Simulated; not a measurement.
# Phonon-limited resistivity of VRe2 in the C11b ordering

How good a conductor is VRe2 in the C11b ordering when only phonons scatter, and how much computing does the answer need?

Method: DFT PBE, scalar-relativistic, plane waves, PAW.

The structure was built from a prototype and need not be the compound's stable phase.

## Step 1: The structure

Symmetry: I4/mmm, No. 139, tetragonal system. Conventional cell: a = 3.065 Å, b = 3.065 Å, c = 9.194 Å, α = 90.00°, β = 90.00°, γ = 90.00°. Nearest to V lie 8 Re at 2.65 Å. Re has 4 V at 2.65 Å and 4 Re at 2.65 Å nearest. Farther neighbours are not listed.

## Step 2: Quick single point

One cheap point first: pressure, gap and cost.

input.yaml

```yaml
crystal:
  lattice:
    - [3.0647, 0.0, 0.0]
    - [0.0, 3.0647, 0.0]
    - [1.53235, 1.53235, 4.59706]
  atoms:
    - { symbol: V, position: [0.0, 0.0, 0.0] }
    - { symbol: Re, position: [0.66666667, 0.66666667, 0.66666667] }
    - { symbol: Re, position: [0.33333333, 0.33333333, 0.33333333] }
kpoints:
  mp_grid: { grid: [6, 6, 6] }
hamiltonian:
  xc: pbe
scf:
  occupations: { method: gaussian, width: 0.1 }
output:
  forces: true
  stress: true
  eigenvalues: true
```

Run with:

```sh
> dft run input.yaml --threads 4 --pin off --max-ram 8192MiB --backend cpu --events-out ev --progress --plain --runs-dir out
```

Numbers of over 12 decimals in the logs are rounded to 6 here.

Log:

```text
[the first part of the log is left out]
E sigma→0 (E₀):  -24649.027328 eV
Entropy (-TS):   -0.015205 eV (-5.068 meV/atom)
Fermi energy:    22.215735 eV
--- Per-component energies (eV) ---
  E_band       = -301.399643
  E_kinetic    = 1416.997187
  E_local      = -2423.894775  (includes V_loc(G=0)·N_el)
  E_nonlocal   = 49.811192
  E_hartree    = 956.356841
  E_xc         = -938.552555
  E_vxc        = -773.720016  (∫ρ·V_xc dr)
  E_paw        = -18429.866102  (= ΣΔE_a)
  E_vpaw       = -483.310134  (= ΣTr[D̂ρ^β])
  E_aug_tail   = 0.000113  (compensation charges beyond the density's cutoff)
  E_ewald      = -5279.871626
  E_smearing   = -0.015205  (= −TS)
  E_closure    = -0.000000  (closes the sum)
  Σ components = -24649.034931   (vs F -24649.034931, Δ=0.00e0)
--- Forces (eV/Å), atoms counted from 1 ---
  atom   1  V     -0.00000000     0.00000000     0.00000000
  atom   2  Re     0.00000000     0.00000000     1.06996819
  atom   3  Re    -0.00000000     0.00000000    -1.06996819
  max |Σ_I F_I| component: 1.97e-29 eV/Å
--- Stress (GPa, compression-positive) ---
       -0.167033      -0.000000      -0.000000
       -0.000000      -0.167033      -0.000000
       -0.000000      -0.000000       0.848900
  P = ⅓ Tr σ = 0.1716 GPa (1.716 kbar)
--- Band table (eV; the first three rows and the last of 30) ---
  k-point 0: bands = ["-58.2873", "-58.1599", "-42.3201", "-20.4016", "-20.2556", "-20.2556", "-19.8534", "-19.8134", "-19.8134", "-16.1655", "-16.0838", "-16.0838", "12.5602", "16.6658", "16.6898", "18.2751", "18.4163", "20.2703", "20.2703", "20.3719", "22.2563", "22.2563", "22.6307", "22.6307", "23.4356", "23.4367"]
  k-point 1: bands = ["-58.2861", "-58.1611", "-42.3202", "-20.3801", "-20.2609", "-20.2609", "-19.8718", "-19.8075", "-19.8075", "-16.1711", "-16.0840", "-16.0840", "12.8237", "16.4403", "16.4560", "17.9000", "18.8710", "20.1858", "20.1858", "20.4813", "21.6316", "21.6316", "23.1332", "23.1514", "23.5465", "23.5939"]
  k-point 2: bands = ["-58.2838", "-58.1634", "-42.3204", "-20.3308", "-20.2710", "-20.2710", "-19.9153", "-19.7965", "-19.7965", "-16.1822", "-16.0845", "-16.0845", "13.5296", "15.9805", "16.1318", "16.9864", "19.8196", "20.0127", "20.0127", "20.7810", "21.2185", "21.2185", "22.3498", "22.3692", "23.8343", "24.5888"]
  k-point 29: bands = ["-58.2075", "-58.2031", "-42.2966", "-20.5763", "-20.5605", "-20.1344", "-20.0259", "-19.9235", "-19.9046", "-16.1899", "-16.1875", "-16.1690", "16.0730", "16.6858", "17.6459", "17.8840", "19.1239", "19.2904", "19.4405", "21.1279", "22.0412", "23.4346", "23.6520", "23.8993", "24.1394", "24.1748"]
```

Elapsed: 1.1 s, on 4 threads of Arm Neoverse V1, shared host; peak memory 0.34 GiB.

This run has no spin polarisation, although V can carry a moment.

Numbers from this step:

* pressure: 0.1716 GPa
* volume per atom: 14.39 Å³
* metallic on mesh: yes
* gap on the k-mesh: 0 eV

The start is at 0.17 GPa on this mesh and has no gap.

## Step 3: Rough relaxation

Large forces or a large pressure at the start call for a first relaxation with loose thresholds.

input.yaml: that of step 2 with these lines changed.

```diff
@@ -10,3 +10,3 @@
 kpoints:
-  mp_grid: { grid: [6, 6, 6] }
+  mp_grid: { grid: [8, 8, 8] }
 hamiltonian:
@@ -19 +19,6 @@
   eigenvalues: true
+relax:
+  adjacent_minimum: "off"
+  f_tol: 0.05
+  max_steps: 80
+  cell: { stress_tol: 0.5 }
```

Log:

```text
[...]
Crystal: 3 atoms, lattice volume = 43.177 Å³
Basis set: ecut = 420 eV, 859 PW (Γ), exchange–correlation on 48×48×72 points (8 copies of the dense FFT grid, shifted against one another)
Bands: 26, of which v1, the nominal top of the filled ones, is band 22 counted from 1 (21 counted from 0)
Symmetry: 16 space group operations
[...]
k-points: 59 of 512
[...]
SCF iter   1: F=—  HF=-24649.053708 eV  |F-HF|=—  |Δ(HF+E_count)|=         —  Δρ=6.12e-3  dr2=1.26e-2  ethr=1.77e-3  ⟨swp⟩=4.6  Hψ=5407  notcnv=0
[...]
SCF iter   6: F=-24649.054802 eV  HF=-24649.054802 eV  |F-HF|=9.88e-9  |Δ(HF+E_count)|=   3.71e-8  Δρ=5.47e-6  dr2=1.46e-8  ethr=2.33e-10  ⟨swp⟩=5.0  Hψ=5225  notcnv=0
SCF 1 converged in 6 iterations: F = -24649.054802 eV  dr2 = 1.46e-8
[...]
relax step   1: F+E_penalty+E_count = -24649.05480243 eV  Δ(F+E_penalty+E_count) = +0.000e0 eV  max|allowed force component| = 1.178e0 eV/Å  Δτ_max = 0.0000 Å  P = +0.179 GPa  Ω = 43.177 Å³  (6 SCF iters, dr2 threshold 1.00e-7 eV, accepted)
Crystal: 3 atoms, lattice volume = 43.240 Å³
[...]
iter 1 solved again at ethr=3.10e-4 eV; its pass at ethr=3.10e-3 eV (dr2=1.33e-1 eV) is discarded
[...]
SCF iter   6: F=-24649.078369 eV  HF=-24649.078369 eV  |F-HF|=2.72e-8  |Δ(HF+E_count)|=   7.01e-8  Δρ=1.34e-5  dr2=6.98e-8  ethr=6.98e-10  ⟨swp⟩=5.5  Hψ=5962  notcnv=0
SCF 2 converged in 6 iterations: F = -24649.078369 eV  dr2 = 6.98e-8
relax step   2: F+E_penalty+E_count = -24649.07836881 eV  Δ(F+E_penalty+E_count) = -2.357e-2 eV  max|allowed force component| = 9.195e-1 eV/Å  Δτ_max = 0.0832 Å  P = -2.104 GPa  Ω = 43.240 Å³  energy of the carried Pulay correction = -5.938e-5 eV  (6 SCF iters, dr2 threshold 3.00e-7 eV, accepted)
Crystal: 3 atoms, lattice volume = 42.932 Å³
Basis set: ecut = 420 eV, 827 PW (Γ), exchange–correlation on 48×48×72 points (8 copies of the dense FFT grid, shifted against one another)
[...]
SCF iter   6: F=-24649.112503 eV  HF=-24649.112503 eV  |F-HF|=1.61e-8  |Δ(HF+E_count)|=   6.22e-8  Δρ=7.58e-6  dr2=2.88e-8  ethr=6.98e-10  ⟨swp⟩=5.3  Hψ=5885  notcnv=0
the search or the solves at the SCF's close seem to have found levels that the self-consistency loop had missed (the run counts 1). By its estimate they hold under 1e-12 electrons; where the run keeps them, the occupations were computed again with them
SCF 3 converged in 6 iterations: F = -24649.112503 eV  dr2 = 2.88e-8
relax step   3: F+E_penalty+E_count = -24649.11250325 eV  Δ(F+E_penalty+E_count) = -3.413e-2 eV  max|allowed force component| = 2.520e-2 eV/Å  Δτ_max = 0.0353 Å  P = +0.431 GPa  Ω = 42.932 Å³  energy of the carried Pulay correction = +2.326e-4 eV  (6 SCF iters, dr2 threshold 3.00e-7 eV, accepted)
[...]
relax step   4: F+E_penalty+E_count = -24649.11251481 eV  Δ(F+E_penalty+E_count) = -1.156e-5 eV  max|allowed force component| = 2.974e-3 eV/Å  Δτ_max = 0.0002 Å  P = -0.249 GPa  Ω = 43.026 Å³  energy of the carried Pulay correction = +1.439e-4 eV  (6 SCF iters, dr2 threshold 3.00e-7 eV, accepted)
[...]
relax step   5: F+E_penalty+E_count = -24649.11277942 eV  Δ(F+E_penalty+E_count) = -2.646e-4 eV  max|allowed force component| = 1.236e-3 eV/Å  Δτ_max = 0.0005 Å  P = -0.037 GPa  Ω = 42.995 Å³  energy of the carried Pulay correction = +1.728e-4 eV  (6 SCF iters, dr2 threshold 3.00e-7 eV, accepted)
[...]
SCF iter   7: F=-24649.112588 eV  HF=-24649.112588 eV  |F-HF|=7.28e-12  |Δ(HF+E_count)|=  7.28e-12  Δρ=2.22e-9  dr2=2.13e-15  ethr=1.00e-12  ⟨swp⟩=1.0  Hψ=3304  notcnv=0
SCF 6 converged in 7 iterations: F = -24649.112588 eV  dr2 = 2.13e-15
relax step   6: F+E_penalty+E_count = -24649.11258760 eV  Δ(F+E_penalty+E_count) = +1.918e-4 eV  max|allowed force component| = 1.239e-3 eV/Å  Δτ_max = 0.0000 Å  P = -0.038 GPa  Ω = 42.995 Å³  stress off target by 3.88e-2 GPa  SCF on the basis re-selected at this cell (its energy is not comparable with the rows above)  (7 SCF iters)
basis re-selected at this cell: Δ(F+E_penalty+E_count) = +1.918e-4 eV, ΔP = -0.000 GPa vs the last step (what re-selecting the basis moved, of the pressure what is left beyond the Pulay correction that the steps carried, after the strain that the cell walked since its last selection, with what the two solves' SCF thresholds leave and, on support functions, any second-order correction that the steps lacked; it is no m [...]
SCF converged after 7 iterations
Free energy (F): -24649.112588 eV
[...]
Internal energy: -24649.103073 eV  (E = F + TS)
E sigma→0 (E₀):  -24649.107830 eV
Entropy (-TS):   -0.009515 eV (-3.172 meV/atom)
Fermi energy:    22.195483 eV
[...]
--- Forces (eV/Å), atoms counted from 1 ---
  atom   1  V      0.00000000     0.00000000     0.00000000
  atom   2  Re    -0.00000000     0.00000000     0.00123945
  atom   3  Re     0.00000000    -0.00000000    -0.00123945
  max |Σ_I F_I| component: 2.17e-19 eV/Å
--- Stress (GPa, compression-positive) ---
       -0.036979      -0.000000       0.000000
       -0.000000      -0.036979       0.000000
        0.000000       0.000000      -0.038793
  P = ⅓ Tr σ = -0.0376 GPa (-0.376 kbar)
--- Band table (eV; the first three rows and the last of 59) ---
  k-point 0: bands = [... 18 lower, 20.4167, 20.6377, 22.3650, 22.3650, 22.7425, 22.7425, 23.4899, 23.4981]
  k-point 1: bands = [... 18 lower, 20.3608, 20.7048, 21.8963, 21.8963, 23.3199, 23.4149, 23.4149, 23.4785]
  k-point 2: bands = [... 18 lower, 20.2215, 20.9033, 21.5033, 21.5033, 22.8312, 22.8528, 23.7441, 24.3633]
  k-point 58: bands = [... 18 lower, 19.5077, 21.6934, 21.6934, 23.5968, 23.7134, 23.9516, 24.3284, 24.3926]
--- Relaxed structure (5 steps of the walk, 5 accepted, 1 SCFs on fresh bases) ---
  F+E_penalty+E_count = -24649.11258760 eV   max|allowed force component| = 1.239e-3 eV/Å   (the final SCF, on the basis selected at the relaxed cell)
  cell:  # Å, volume = 42.9952 Å³
    - [3.050935, 0, 0]
    - [0, 3.050935, 0]
    - [1.525467, 1.525467, 4.619068]
  atoms:
    - { symbol: V, position: [0, 0, 0] }
    - { symbol: Re, position: [0.661431, 0.661431, 0.677138] }
    - { symbol: Re, position: [0.338569, 0.338569, 0.322862] }
```

The job ended after 6 s (4 threads; peak memory 0.4 GiB; 22 s of CPU time).

The steps of the relaxation:

```
step  energy less that of the first step (eV)  largest force component (eV/Å)  pressure (GPa)  volume (Å³)
   1                                   0.0000                          1.1776            0.18        43.18
   2                                  -0.0236                          0.9195           -2.10        43.24
   3                                  -0.0577                          0.0252            0.43        42.93
   4                                  -0.0577                          0.0030           -0.25        43.03
   5                                  -0.0580                          0.0012           -0.04        43.00
  6*                                  -0.0578                          0.0012           -0.04        43.00
```

Relaxation steps marked * repeat the geometry before them on a plane-wave basis chosen anew for their cell, so energy and pressure can jump there.

Forces are held to the 16 operations that the run works with; a distortion that breaks them can't arise in this run.

| conventional cell, symmetrised | before | after | change |
| --- | --- | --- | --- |
| a (Å) | 3.065 | 3.051 | -0.4 % |
| b (Å) | 3.065 | 3.051 | -0.4 % |
| c (Å) | 9.194 | 9.238 | +0.5 % |
| volume (Å³/atom) | 14.39 | 14.33 | -0.4 % |

The atoms that moved most (Å, as changes of fractional coordinates times the final cell):

```csv
atom,dx,dy,dz,length
Re3,0.000,0.000,-0.048,0.048
Re2,0.000,0.000,0.048,0.048
```

The relaxed structure:

```xyz
3
Lattice="3.0509 0.0000 0.0000 0.0000 3.0509 0.0000 1.5255 1.5255 4.6191" Properties=species:S:1:pos:R:3 pbc="T T T"
V     0.0000    0.0000    0.0000
Re    3.0509    3.0509    3.1277
Re    1.5255    1.5255    1.4913
```

Numbers from this step:

| Quantity | Value |
| --- | --- |
| pressure | -0.03758 GPa |
| volume per atom | 14.33 Å³ |

The largest force is now 0.0012 eV/Å and the largest stress component 0.039 GPa.

## Step 4: Relaxation

Lattice constant and positions set the bands and the force constants, so the cell is relaxed first.

input.yaml

```yaml
crystal:
  lattice:
    - [3.0509348191, 0.0, 0.0]
    - [0.0, 3.0509348191, 0.0]
    - [1.5254674095, 1.5254674095, 4.6190681746]
  atoms:
    - { symbol: V, position: [0.0, 0.0, 0.0] }
    - { symbol: Re, position: [0.6614311116, 0.6614311116, 0.6771377768] }
    - { symbol: Re, position: [0.3385688884, 0.3385688884, 0.3228622232] }
kpoints:
  mp_grid: { grid: [10, 10, 10] }
hamiltonian:
  xc: pbe
scf:
  occupations: { method: gaussian, width: 0.1 }
output:
  forces: true
  stress: true
  eigenvalues: true
  write_density: true
  write_potential: true
  elf: true
  volumetric_format: npy
relax:
  adjacent_minimum: "off"
  f_tol: 0.005
  max_steps: 80
  cell: { stress_tol: 0.05 }
```

Log:

```text
[the first part of the log is left out]
  E_vxc        = -773.738108  (∫ρ·V_xc dr)
  E_paw        = -18429.779144  (= ΣΔE_a)
  E_vpaw       = -483.156805  (= ΣTr[D̂ρ^β])
  E_aug_tail   = 0.000103  (compensation charges beyond the density's cutoff)
  E_ewald      = -5288.730356
  E_smearing   = -0.014163  (= −TS)
  E_closure    = 0.000000  (closes the sum)
  Σ components = -24649.095254   (vs F -24649.095254, Δ=0.00e0)
--- Forces (eV/Å), atoms counted from 1 ---
  atom   1  V     -0.00000000    -0.00000000     0.00000000
  atom   2  Re     0.00000000     0.00000000    -0.00283610
  atom   3  Re    -0.00000000    -0.00000000     0.00283610
  max |Σ_I F_I| component: 4.34e-19 eV/Å
--- Stress (GPa, compression-positive) ---
        0.000328      -0.000000      -0.000000
       -0.000000       0.000328      -0.000000
       -0.000000      -0.000000       0.009598
  P = ⅓ Tr σ = 0.0034 GPa (0.034 kbar)
--- Band table (eV; the first three rows and the last of 102) ---
[...]
--- Relaxed structure (3 steps of the walk, 2 accepted, 1 SCFs on fresh bases) ---
[...]
cell:  # Å, volume = 43.0128 Å³
    - [3.052572, -1.3638910037635024e-19, 1.652164187510449e-11]
    - [-1.3638909914240962e-19, 3.052572, 1.6521641687296835e-11]
    - [1.526286, 1.526286, 4.615997]
  atoms:
    - { symbol: V, position: [0, 0, 0] }
    - { symbol: Re, position: [0.661488, 0.661488, 0.677025] }
    - { symbol: Re, position: [0.338512, 0.338512, 0.322975] }
```

Elapsed: 7.4 s, on 4 threads; peak memory 0.44 GiB.

Little changed from the start: no atom moved by 0.005 Å and no cell edge by 0.1 %.

This step gave:

```
pressure        : 0.003418 GPa
volume per atom : 14.34 Å³
```

ELF in the ac plane of the conventional cell at fractional y = 0.000, with atoms of V and Re within 0.2 Å of it. It is the smooth field of the valence electrons, not physical close to the nuclei.

Ten even steps from '0' (0.11) to '9' (0.73), each cell a mean:
```
99840023200589
54311355431235
00124566554210
23455544455433
22344444444432
22223444443222
88742234322578
57962134213797
68962245323797
77642356533467
22234455544322
44555443455554
23345444455433
44333455543334
88853345423688
57972134313797
78962134213798
66532344432356
11234444444321
23455444455443
11245555555421
11113456542101
87621245310368
99940023101699
```
Columns run along a (3.1 Å), rows up along c (9.2 Å), edges of the conventional cell, whose origin can differ from the input's. Atoms in or near the plane, at fractional coordinates: V at (0.00, 0.00), Re at (0.00, 0.34), Re at (0.00, 0.66).

Valence density in the ac plane of the conventional cell at fractional y = 0.000, with atoms of V and Re within 0.2 Å of it. It is the smooth field of the valence electrons, not physical close to the nuclei.

Values in e/Å³, 24 rows by 14 columns, each cell a mean:
```
12  9  5  2  0  0  0  0  0  0  1  2  6 10
 3  2  1  1  0  0  0  0  0  0  0  1  1  2
 0  0  0  0  0  0  0  0  0  0  0  0  0  0
 0  0  0  0  0  0  0  0  0  0  0  0  0  0
 0  0  0  0  0  0  0  0  0  0  0  0  0  0
 1  1  1  0  0  0  0  0  0  0  0  1  1  1
 5  4  3  1  1  0  0  0  0  0  1  2  3  4
 7  7  5  3  1  0  0  0  0  0  1  3  6  7
 7  6  5  3  1  0  0  0  0  1  1  3  5  7
 4  3  2  1  1  0  0  0  0  0  1  1  2  3
 1  1  1  0  0  0  0  0  0  0  0  0  1  1
 0  0  0  0  0  0  0  0  0  0  0  0  0  0
 0  0  0  0  0  0  0  0  0  0  0  0  0  0
 2  1  1  1  0  0  0  0  0  0  0  1  1  1
 5  5  3  2  1  0  0  0  0  0  1  2  4  5
 7  7  6  3  1  0  0  0  0  1  1  3  6  7
 6  6  4  2  1  0  0  0  0  0  1  3  5  6
 3  2  2  1  0  0  0  0  0  0  1  1  2  2
 0  0  0  0  0  0  0  0  0  0  0  0  0  0
 0  0  0  0  0  0  0  0  0  0  0  0  0  0
 0  0  0  0  0  0  0  0  0  0  0  0  0  0
 1  1  0  0  0  0  0  0  0  0  0  0  1  1
 6  5  3  1  0  0  0  0  0  0  0  1  3  5
15 12  6  2  1  0  0  0  0  0  1  3  7 13
```
Columns run along a (3.1 Å), rows up along c (9.2 Å), edges of the conventional cell, whose origin can differ from the input's. Atoms in or near the plane, at fractional coordinates: V at (0.00, 0.00), Re at (0.00, 0.34), Re at (0.00, 0.66).

Electrostatic potential energy in the ac plane of the conventional cell at fractional y = 0.000, with atoms of V and Re within 0.2 Å of it. With pseudopotentials it is smooth inside the atoms' cores, unlike the true potential.

Ten even steps from '0' (-50 eV) to '9' (23 eV), each cell a mean:
```
65568999997556
56689999998765
88999999999998
99999999999999
99999999999999
67889999999877
12368999997531
00136899986200
00136899986200
23468999998642
77899999999987
99999999999999
99999999999999
55789999999865
01257999997421
00036899985200
00147899986310
34578999998753
88999999999998
99999999999999
99999999999999
77899999999887
55578999998655
66557999997556
```
Columns run along a (3.1 Å; values clipped at the 3rd and 97th percentile), rows up along c (9.2 Å), edges of the conventional cell, whose origin can differ from the input's. Atoms in or near the plane, at fractional coordinates: V at (0.00, 0.00), Re at (0.00, 0.34), Re at (0.00, 0.66).

The largest force is now 0.0028 eV/Å and the largest stress component 0.0096 GPa.

## Step 5: Tight relaxation

Residual forces and stress shift phonon frequencies, so the cell is relaxed again, with tight thresholds and the mesh and smearing of this input.

input.yaml

```yaml
crystal:
  lattice:
    - [3.0525722605, 0.0, 0.0]
    - [0.0, 3.0525722605, 0.0]
    - [1.5262861302, 1.5262861302, 4.6159972867]
  atoms:
    - { symbol: V, position: [0.0, 0.0, 0.0] }
    - { symbol: Re, position: [0.6614876087, 0.6614876087, 0.6770247825] }
    - { symbol: Re, position: [0.3385123913, 0.3385123913, 0.3229752175] }
kpoints:
  mp_grid: { grid: [10, 10, 10] }
hamiltonian:
  xc: pbe
scf:
  occupations: { method: methfessel_paxton, width: 0.2 }
output:
  forces: true
  stress: true
  eigenvalues: true
relax:
  adjacent_minimum: "off"
  f_tol: 0.001
  max_steps: 60
  cell: { stress_tol: 0.01 }
```

Log:

```text
[the first part of the log is left out]
  E_vxc        = -773.741795  (∫ρ·V_xc dr)
  E_paw        = -18429.783584  (= ΣΔE_a)
  E_vpaw       = -483.162521  (= ΣTr[D̂ρ^β])
  E_aug_tail   = 0.000103  (compensation charges beyond the density's cutoff)
  E_ewald      = -5288.854347
  E_smearing   = -0.004882  (= −TS)
  E_closure    = 0.000000  (closes the sum)
  Σ components = -24649.089875   (vs F -24649.089875, Δ=0.00e0)
--- Forces (eV/Å), atoms counted from 1 ---
  atom   1  V     -0.00000000    -0.00000000     0.00000000
[...]
0.000000       0.000000      -0.003995
  P = ⅓ Tr σ = -0.0029 GPa (-0.029 kbar)
--- Band table (eV; the first three rows and the last of 102) ---
[...]
--- Relaxed structure (4 steps of the walk, 3 accepted, 2 SCFs on fresh bases) ---
[...]
cell:  # Å, volume = 43.0095 Å³
    - [3.052830, 0, 1.653391668268045e-11]
    - [0, 3.052830, 1.653391667863483e-11]
    - [1.526415, 1.526415, 4.614862]
  atoms:
    - { symbol: V, position: [0, 0, 0] }
    - { symbol: Re, position: [0.661445, 0.661445, 0.677109] }
    - { symbol: Re, position: [0.338555, 0.338555, 0.322891] }
```

Elapsed: 8.9 s, on 4 threads; peak memory 0.43 GiB; 33 s of CPU time.

Little changed from the start: no atom moved by 0.005 Å and no cell edge by 0.1 %.

Numbers from this step:

| Item | Value |
| --- | --- |
| pressure | -0.002932 GPa |

The largest force is now 2.3e-4 eV/Å and the largest stress component 0.0040 GPa, small enough for phonons.

(Part 1 of 4 ends here.)

[Logs are printed without paths, hosts, clocks, repeated set-up lines and the standing remarks that a program may print on its own settings, such as how far it seeks lower states.]

[Hosts, paths, dates, database ids (printed as entryN), source tags and the programs' standing remarks are cut or masked in the printed files.]
